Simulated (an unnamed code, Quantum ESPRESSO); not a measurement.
# Ru(0001) under a row of overlayers, part 8 of 9

Wanted: work-function changes of Ru(0001) along a row of adsorbates.

Quantum ESPRESSO 7.5; plane-wave DFT, PBE, GBRV ultrasoft pseudopotentials; geometry by the unnamed code with PAW datasets.

So far. Step 10 (Projected density of states, Sn overlayer): The atomic orbitals miss 0.2 % of the occupied states; for empty states the projections can miss much more. Step 11 (Geometry from the unnamed code, Pb overlayer): The relaxation lowers the energy by 8 meV an atom. Held were the atoms numbered 1 and 2; the forces quoted are those on the free ones.

## (12) Ground state, Pb overlayer

Level of this step: plane-wave DFT, PBE, GBRV ultrasoft pseudopotentials (Quantum ESPRESSO 7.5).

Input file Pb.esm.in:

```
&control
  prefix = 'Pb.esm'
  outdir = './out'
  pseudo_dir = './pseudo'
  calculation = 'scf'
  tprnfor = .true.
/
&system
  ibrav = 0
  nat = 5
  ntyp = 2
  ecutwfc = 40
  ecutrho = 200
  occupations = 'smearing'
  smearing = 'mv'
  degauss = 0.02
  assume_isolated = 'esm'
  esm_bc = 'bc1'
/
&electrons
  conv_thr = 1e-07
  mixing_beta = 0.4
  electron_maxstep = 120
  mixing_mode = 'local-TF'
/
ATOMIC_SPECIES
  Ru  101.0700  ru_pbe_v1.2.uspp.F.UPF
  Pb  207.2000  pb_pbe_v1.uspp.F.UPF
CELL_PARAMETERS angstrom
  2.69999999998962 0.00000000000000 0.00000000000000
  1.34999999999481 2.33826859020899 0.00000000000000
  0.00000000000000 0.00000000000000 25.41520000000000
ATOMIC_POSITIONS crystal
  Ru  0.666666666667 0.666666666667 -0.176933303588
  Ru  -0.000000000000 -0.000000000000 -0.092794677888
  Ru  0.666666666667 0.666666666667 -0.008180977382
  Ru  -0.000000000000 -0.000000000000 0.074504816143
  Pb  0.333333333333 0.333333333333 0.176933303588
K_POINTS automatic
  12 12 1 0 0 0
```

On the command line:

```
OMP_NUM_THREADS=1 mpirun -n 4 pw.x -nk 4 -in Pb.esm.in > Pb.esm.out
```

Log:

```text
[banner, memory and clock lines left out]
Program PWSCF v.7.5 starts

          URL

     Message from routine setup:
     using ibrav=0 with symmetry is DISCOURAGED, use correct ibrav instead

     G-vector sticks info

     bravais-lattice index     =            0
     lattice parameter (alat)  =       5.1023  a.u.
     unit-cell volume          =    1082.8001 (a.u.)^3
     number of atoms/cell      =            5
     number of atomic types    =            2
     number of electrons       =        78.00
     number of Kohn-Sham states=           47
     kinetic-energy cutoff     =      40.0000  Ry
     charge density cutoff     =     200.0000  Ry
     scf convergence threshold =      1.0E-07
     mixing beta               =       0.4000
     number of iterations used =            8  local-TF  mixing
     Exchange-correlation= SLA  PW   PBE  PBE
                           (   1   4   3   4   0   0   0)

     Effective Screening Medium Method
     Boundary Conditions: Vacuum-Slab-Vacuum
     total charge in unit cell        =   0.0000
     grid points for fit at edges     =        4

     celldm(1)=   5.102261  celldm(2)=   0.000000  celldm(3)=   0.000000
     celldm(4)=   0.000000  celldm(5)=   0.000000  celldm(6)=   0.000000

     crystal axes: (cart. coord. in units of alat)
               a(1) = (   1.000000   0.000000   0.000000 )
               a(2) = (   0.500000   0.866025   0.000000 )
               a(3) = (   0.000000   0.000000   9.413037 )

     reciprocal axes: (cart. coord. in units 2 pi/alat)
               b(1) = (  1.000000 -0.577350  0.000000 )
               b(2) = (  0.000000  1.154701  0.000000 )
               b(3) = (  0.000000  0.000000  0.106236 )

     PseudoPot. # 1 for Ru read from file:
     ./pseudo/ru_pbe_v1.2.uspp.F.UPF
     Pseudo is Ultrasoft + core correction, Zval = 16.0
     Generated by new atomic code, or converted to UPF format
     Using radial grid of  967 points,  6 beta functions with:
                l(1) =   0
                l(2) =   0
                l(3) =   1
                l(4) =   1
                l(5) =   2
                l(6) =   2
     Q(r) pseudized with  8 coefficients,  rinner =    1.300   1.300   1.300
                                                       1.300   1.300

     PseudoPot. # 2 for Pb read from file:
     ./pseudo/pb_pbe_v1.uspp.F.UPF
     Pseudo is Ultrasoft + core correction, Zval = 14.0
     Generated by new atomic code, or converted to UPF format
     Using radial grid of  899 points,  6 beta functions with:
                l(1) =   0
                l(2) =   0
                l(3) =   1
                l(4) =   1
                l(5) =   2
                l(6) =   2
     Q(r) pseudized with  6 coefficients,  rinner =    1.000   1.000   1.000
                                                       1.000   1.000

     atomic species   valence    mass     pseudopotential
     Ru               16.00   101.07000     Ru( 1.00)
     Pb               14.00   207.20000     Pb( 1.00)

      6 Sym. Ops. (no inversion) found

   Cartesian axes

     site n.     atom                  positions (alat units)
         1        Ru     tau(   1) = (   1.0000000   0.5773503  -1.6654797  )
         2        Ru     tau(   2) = (  -0.0000000  -0.0000000  -0.8734797  )
         3        Ru     tau(   3) = (   1.0000000   0.5773503  -0.0770078  )
         4        Ru     tau(   4) = (   0.0000000   0.0000000   0.7013166  )
         5        Pb     tau(   5) = (   0.5000000   0.2886751   1.6654797  )

     number of k points=    19  Marzari-Vanderbilt smearing, width (Ry)=  0.0200
                       cart. coord. in units 2pi/alat
        k(    1) = (   0.0000000   0.0000000   0.0000000), wk =   0.0138889
        k(    2) = (   0.0000000   0.0962250   0.0000000), wk =   0.0833333
        k(    3) = (   0.0000000   0.1924501   0.0000000), wk =   0.0833333
        k(    4) = (   0.0000000   0.2886751   0.0000000), wk =   0.0833333
        k(    5) = (   0.0000000   0.3849002   0.0000000), wk =   0.0833333
        k(    6) = (   0.0000000   0.4811252   0.0000000), wk =   0.0833333
        k(    7) = (   0.0000000  -0.5773503   0.0000000), wk =   0.0416667
        k(    8) = (   0.0833333   0.1443376   0.0000000), wk =   0.0833333
        k(    9) = (   0.0833333   0.2405626   0.0000000), wk =   0.1666667
        k(   10) = (   0.0833333   0.3367877   0.0000000), wk =   0.1666667
        k(   11) = (   0.0833333   0.4330127   0.0000000), wk =   0.1666667
        k(   12) = (   0.0833333  -0.6254628   0.0000000), wk =   0.1666667
        k(   13) = (   0.1666667   0.2886751   0.0000000), wk =   0.0833333
        k(   14) = (   0.1666667   0.3849002   0.0000000), wk =   0.1666667
        k(   15) = (   0.1666667  -0.6735753   0.0000000), wk =   0.1666667
        k(   16) = (   0.1666667  -0.5773503   0.0000000), wk =   0.0833333
        k(   17) = (   0.2500000  -0.7216878   0.0000000), wk =   0.0833333
        k(   18) = (   0.2500000  -0.6254628   0.0000000), wk =   0.1666667
        k(   19) = (   0.3333333  -0.5773503   0.0000000), wk =   0.0277778

     Dense  grid:    51901 G-vectors     FFT dimensions: (  24,  24, 225)

     Smooth grid:    37003 G-vectors     FFT dimensions: (  24,  24, 200)

     Check: negative core charge=   -0.000004

     Initial potential from superposition of free atoms

     starting charge      73.9976, renormalised to      78.0000

     negative rho (up, down):  3.378E-01 0.000E+00
     Starting wfcs are   61 randomized atomic wfcs

     Self-consistent Calculation

     iteration #  1     ecut=    40.00 Ry     beta= 0.40
     Davidson diagonalization with overlap
     c_bands:  4 eigenvalues not converged
     c_bands:  4 eigenvalues not converged
     ethr =  1.00E-02,  avg # of iterations = 34.1

     negative rho (up, down):  1.292E+00 0.000E+00

     total energy              =    -439.14128579 Ry
     estimated scf accuracy    <    4369.51799475 Ry

     iteration #  2     ecut=    40.00 Ry     beta= 0.40
     Davidson diagonalization with overlap
     ethr =  1.00E-02,  avg # of iterations = 57.8

     negative rho (up, down):  1.106E+00 0.000E+00

     total energy              =     -90.78647930 Ry
     estimated scf accuracy    <   17910.43058851 Ry

     iteration #  3     ecut=    40.00 Ry     beta= 0.40
     Davidson diagonalization with overlap
     c_bands:  1 eigenvalues not converged
     ethr =  1.00E-02,  avg # of iterations = 36.9

     negative rho (up, down):  1.943E+00 0.000E+00

     total energy              =   -1037.17545817 Ry
[...]
-24.0224 -22.8098 -21.8472 -21.5811 -21.1565 -10.8564 -10.7423 -10.1633
   -10.0091  -9.9015  -9.1761  -8.6765  -8.5750  -7.9479  -6.8253  -6.7765
    -5.6241  -5.5155  -5.2442  -4.2330  -4.0402  -3.2863  -2.7740  -2.6249
    -2.4388  -2.3059  -2.1901  -1.9903  -1.1211  -0.6983   0.6018

          k = 0.0833 0.1443 0.0000 (  4569 PWs)   bands (ev):

   -77.3072 -77.2160 -76.9187 -76.7559 -47.6278 -47.2769 -46.9988 -46.9799
   -46.9187 -46.8358 -46.7419 -46.6521 -46.5997 -46.5483 -46.4675 -46.3705
   -23.3273 -23.0878 -22.6134 -21.8520 -21.6429 -18.2342 -10.9650 -10.0097
    -9.6504  -9.1013  -8.5316  -7.4718  -7.3569  -7.2521  -6.7244  -6.5153
    -6.4099  -6.3544  -6.1864  -5.9544  -5.7478  -5.6028  -5.2604  -4.9980
    -4.6556  -4.0961  -3.8356  -3.2295  -2.7928  -2.6094  -1.4599

          k = 0.0833 0.2406 0.0000 (  4605 PWs)   bands (ev):

   -77.2773 -77.1961 -76.8974 -76.7337 -47.5711 -47.3358 -47.1585 -47.0580
   -46.9767 -46.8860 -46.8109 -46.7121 -46.6452 -46.5933 -46.5780 -46.4145
   -23.3417 -22.8775 -22.1825 -22.1215 -21.7115 -17.4860 -10.1963  -9.3719
    -9.1496  -8.6310  -8.2987  -7.8947  -7.7767  -7.4183  -7.0297  -6.7995
    -6.4478  -6.2233  -5.9269  -5.8604  -5.6872  -5.1791  -4.8808  -4.7665
    -4.3254  -3.9933  -3.5922  -3.2109  -2.6835  -1.9835  -0.5752

          k = 0.0833 0.3368 0.0000 (  4626 PWs)   bands (ev):

   -77.2415 -77.1740 -76.8726 -76.7079 -47.5261 -47.4619 -47.3084 -47.1333
   -47.0411 -46.9546 -46.9080 -46.7853 -46.7278 -46.6405 -46.6088 -46.4650
   -23.5678 -22.4092 -22.3919 -21.7908 -21.7509 -16.1946  -9.7137  -9.3364
    -9.1344  -8.6892  -8.3001  -8.1586  -7.7282  -7.3980  -6.8717  -6.5671
    -6.3836  -6.0198  -5.7872  -5.5238  -5.2816  -4.7201  -4.3013  -3.9695
    -3.5317  -3.3196  -3.1136  -2.9137  -2.4798  -1.1758  -1.1034

          k = 0.0833 0.4330 0.0000 (  4641 PWs)   bands (ev):

   -77.2088 -77.1564 -76.8511 -76.6855 -47.6012 -47.5661 -47.3551 -47.2272
   -47.0938 -47.0095 -46.9692 -46.8688 -46.7641 -46.6812 -46.6167 -46.5082
   -23.7653 -22.6393 -21.9299 -21.8587 -21.4465 -14.3065  -9.8362  -9.7133
    -9.5026  -8.9115  -8.5371  -8.3485  -7.8182  -7.1419  -6.7184  -6.2512
    -6.0144  -5.7505  -5.5264  -4.9836  -4.6200  -4.2258  -3.9035  -3.6523
    -3.1195  -2.9867  -2.6764  -2.3061  -1.9786  -1.5326  -0.0768

          k = 0.0833-0.6255 0.0000 (  4650 PWs)   bands (ev):

   -77.1885 -77.1475 -76.8387 -76.6726 -47.6844 -47.6306 -47.3637 -47.2788
   -47.1222 -47.0447 -46.9882 -46.9055 -46.7848 -46.7053 -46.6197 -46.5331
   -23.8780 -22.7665 -21.8980 -21.6341 -21.3077 -11.9042 -10.0148  -9.9650
    -9.7836  -9.3244  -8.8703  -8.5103  -8.3114  -7.8545  -6.9645  -6.7178
    -6.0496  -5.5043  -5.3468  -4.6973  -4.1231  -3.7232  -3.3446  -2.9959
    -2.9055  -2.5816  -2.3616  -1.6111  -0.6304  -0.3154   0.9508

          k = 0.1667 0.2887 0.0000 (  4631 PWs)   bands (ev):

   -77.2464 -77.1769 -76.8760 -76.7114 -47.5243 -47.4204 -47.2908 -47.1022
   -47.0525 -46.9746 -46.8805 -46.7568 -46.7164 -46.6528 -46.6058 -46.4778
   -23.2546 -22.8247 -22.3391 -21.8155 -21.7553 -16.3955  -9.4921  -9.0557
    -8.7678  -8.5974  -8.3066  -8.0352  -7.8173  -7.5752  -7.0561  -6.8664
    -6.6879  -6.3403  -5.8594  -5.8103  -5.5981  -4.8157  -4.5008  -3.9588
    -3.4721  -3.2875  -3.1917  -2.8937  -2.4285  -1.2222   0.2959

          k = 0.1667 0.3849 0.0000 (  4637 PWs)   bands (ev):

   -77.2141 -77.1590 -76.8545 -76.6890 -47.5335 -47.5164 -47.3578 -47.1745
   -47.1217 -47.0521 -46.9461 -46.8262 -46.7648 -46.7097 -46.6140 -46.5455
   -23.3662 -22.5318 -22.4475 -21.9308 -21.4966 -14.7373  -9.3420  -9.2723
    -8.8833  -8.7099  -8.2709  -8.0710  -7.6678  -7.3705  -7.0420  -6.6227
    -6.3457  -6.1337  -5.9505  -5.6969  -5.1068  -4.6635  -4.2050  -3.4281
    -2.9903  -2.8791  -2.5232  -2.2964  -1.7122  -1.2393  -0.0407

          k = 0.1667-0.6736 0.0000 (  4644 PWs)   bands (ev):

   -77.1887 -77.1474 -76.8387 -76.6726 -47.6143 -47.5738 -47.3509 -47.2463
   -47.1696 -47.0981 -46.9886 -46.8797 -46.7884 -46.7536 -46.6178 -46.5950
   -23.4859 -22.6600 -22.0200 -21.9956 -21.4568 -12.5842  -9.5991  -9.4931
    -9.2263  -8.7114  -8.3773  -8.2229  -7.6202  -7.3394  -7.2150  -6.5603
    -6.3591  -6.0420  -5.5816  -5.3480  -5.0613  -4.5015  -3.9739  -3.6678
    -3.1190  -2.7399  -2.4231  -1.4990  -0.4850  -0.1299   0.4272

          k = 0.1667-0.5774 0.0000 (  4635 PWs)   bands (ev):

   -77.1786 -77.1439 -76.8329 -76.6665 -47.6481 -47.5967 -47.3417 -47.2801
   -47.1841 -47.1173 -46.9917 -46.9081 -46.7886 -46.7744 -46.6200 -46.6121
   -23.5318 -22.7049 -22.0523 -21.6450 -21.6258 -10.5292  -9.8635  -9.5362
    -9.3665  -9.3522  -8.5497  -8.3932  -8.1673  -7.6366  -7.1651  -6.9207
    -6.5077  -5.9119  -5.3213  -5.2727  -4.7127  -4.3323  -3.5212  -3.2780
    -3.1281  -2.8243  -2.5093  -0.8797  -0.7548   0.9437   1.3790

          k = 0.2500-0.7217 0.0000 (  4627 PWs)   bands (ev):

   -77.1887 -77.1474 -76.8387 -76.6726 -47.5600 -47.5433 -47.3712 -47.1995
   -47.1896 -47.1601 -46.9714 -46.8592 -46.8150 -46.7605 -46.6450 -46.6085
   -23.1298 -22.5882 -22.3907 -22.0987 -21.4774 -12.8049  -9.3646  -9.1290
    -8.7338  -8.5483  -8.2803  -7.9530  -7.5522  -7.3806  -7.0551  -6.6429
    -6.5326  -6.0311  -5.9536  -5.7451  -5.0571  -4.7890  -4.1375  -3.9303
    -3.1052  -2.7966  -2.4586  -1.9005  -1.4564  -0.0159   0.6667

          k = 0.2500-0.6255 0.0000 (  4632 PWs)   bands (ev):

   -77.1727 -77.1421 -76.8295 -76.6631 -47.5746 -47.5405 -47.3864 -47.2556
   -47.2237 -47.1829 -46.9909 -46.8879 -46.8432 -46.7802 -46.7059 -46.6123
   -23.0337 -22.5877 -22.2273 -22.1597 -21.6282 -10.7081  -9.4532  -9.0408
    -8.7038  -8.4836  -8.1705  -8.1221  -7.8117  -7.4813  -7.0520  -6.9948
    -6.5707  -6.2191  -5.9107  -5.6495  -5.3744  -4.7455  -4.0380  -3.5774
    -3.4410  -3.0945  -2.7319  -2.5388  -0.4575   1.7277   2.4818

          k = 0.3333-0.5774 0.0000 (  4629 PWs)   bands (ev):

   -77.1662 -77.1407 -76.8262 -76.6596 -47.5132 -47.4991 -47.4660 -47.3005
   -47.2214 -47.1832 -47.0154 -46.8779 -46.8432 -46.8071 -46.7590 -46.6121
   -22.5409 -22.5305 -22.4320 -22.4276 -21.7170  -9.8406  -9.2637  -8.6963
    -8.5929  -8.3523  -8.2049  -7.9283  -7.8914  -7.5371  -6.8209  -6.7414
    -6.4797  -6.4276  -6.1397  -6.1212  -5.3001  -5.2956  -4.7683  -3.4857
    -3.4295  -3.3854  -2.9465  -2.9316   0.2844   2.8751   2.8845

     the Fermi energy is    -4.0536 ev

!    total energy              =    -940.90480076 Ry
     estimated scf accuracy    <          8.6E-09 Ry
     smearing contrib. (-TS)   =      -0.00205626 Ry
     internal energy E=F+TS    =    -940.90274450 Ry

     The total energy is F=E-TS. E is the sum of the following terms:
     one-electron contribution =   22930.31069296 Ry
     hartree contribution      =  -11480.32864601 Ry
     xc contribution           =    -167.43806947 Ry
     ewald contribution        =  -12223.44672198 Ry

     convergence has been achieved in 113 iterations

     negative rho (up, down):  3.366E-01 0.000E+00

     Forces acting on atoms (cartesian axes, Ry/au):

     atom    1 type  1   force =     0.00000000    0.00000000    0.01822321
     atom    2 type  1   force =     0.00000000    0.00000000   -0.01669469
     atom    3 type  1   force =     0.00000000    0.00000000   -0.00058533
     atom    4 type  1   force =     0.00000000    0.00000000   -0.00007975
     atom    5 type  2   force =     0.00000000    0.00000000   -0.00115401

     Total force =     0.024748     Total SCF correction =     0.000725

     XML data file, charge density, pseudopotentials, collected wavefunctions

Note: The following floating-point exceptions are signalling: IEEE_DIVIDE_BY_ZERO IEEE_UNDERFLOW_FLAG
Note: The following floating-point exceptions are signalling: IEEE_DIVIDE_BY_ZERO IEEE_UNDERFLOW_FLAG
Note: The following floating-point exceptions are signalling: IEEE_DIVIDE_BY_ZERO IEEE_UNDERFLOW_FLAG
Note: The following floating-point exceptions are signalling: IEEE_DIVIDE_BY_ZERO IEEE_UNDERFLOW_FLAG
```

Numbers from this step:

- free energy: -12801.6620 eV
- Fermi energy: -4.054 eV
- vacuum line at the lower end of the cell, over the Fermi level: 5.053 eV
- vacuum line at the upper end of the cell, over the Fermi level: 3.055 eV

The potential energy, planar mean oscillates, so the rows of the table below give means over windows of 2.15 Å about each position, cut where the curve ends. Its maxima inside the range that stand out by 2 % of the span (Å: eV): -3.4: -1.89, -1.2: -1.99, 0.9: -2.40, 3.0: -0.627. Its minima: -4.5: -48.7, -2.4: -49.2, -0.2: -49.2, 1.9: -48.9, 4.5: -30.1.

Electrostatic potential energy of an electron; zero at the Fermi level. Potential energy, planar mean against z; means over each step:

z (Å), potential energy, planar mean (eV) and a bar from the least value:
```
   -11.58        5.1 ##############################
    -9.43        5.1 ##############################
    -7.28        4.9 ##############################
    -5.12      -16.5 #####
    -2.97      -20.2 
    -0.82      -20.2 
     1.33      -20.5 
     3.48      -11.6 ##########
     5.63       -7.5 ###############
     7.78        3.0 ############################
     9.93        3.1 ############################
    12.08        3.1 ############################
```

The covered face stands at 3.05 eV against 5.07 eV when clean.

Inside the slab this potential holds the local part of the pseudopotentials, which can be repulsive at the nuclei; only its value in the vacuum has a meaning of its own.

[end of part 8 of 9]

[Logs are printed without paths, hosts, clocks, repeated set-up lines and the standing remarks that a program may print on its own settings, such as how far it seeks lower states.]

[Hosts, paths, dates, database ids (printed as entryN), source tags and the programs' standing remarks are cut or masked in the printed files.]

[Maps of the electrostatic potential energy from the unnamed code leave out the sawtooth potential of an applied field or a dipole correction, so their vacuum need not be flat; planar profiles and work functions include it.]
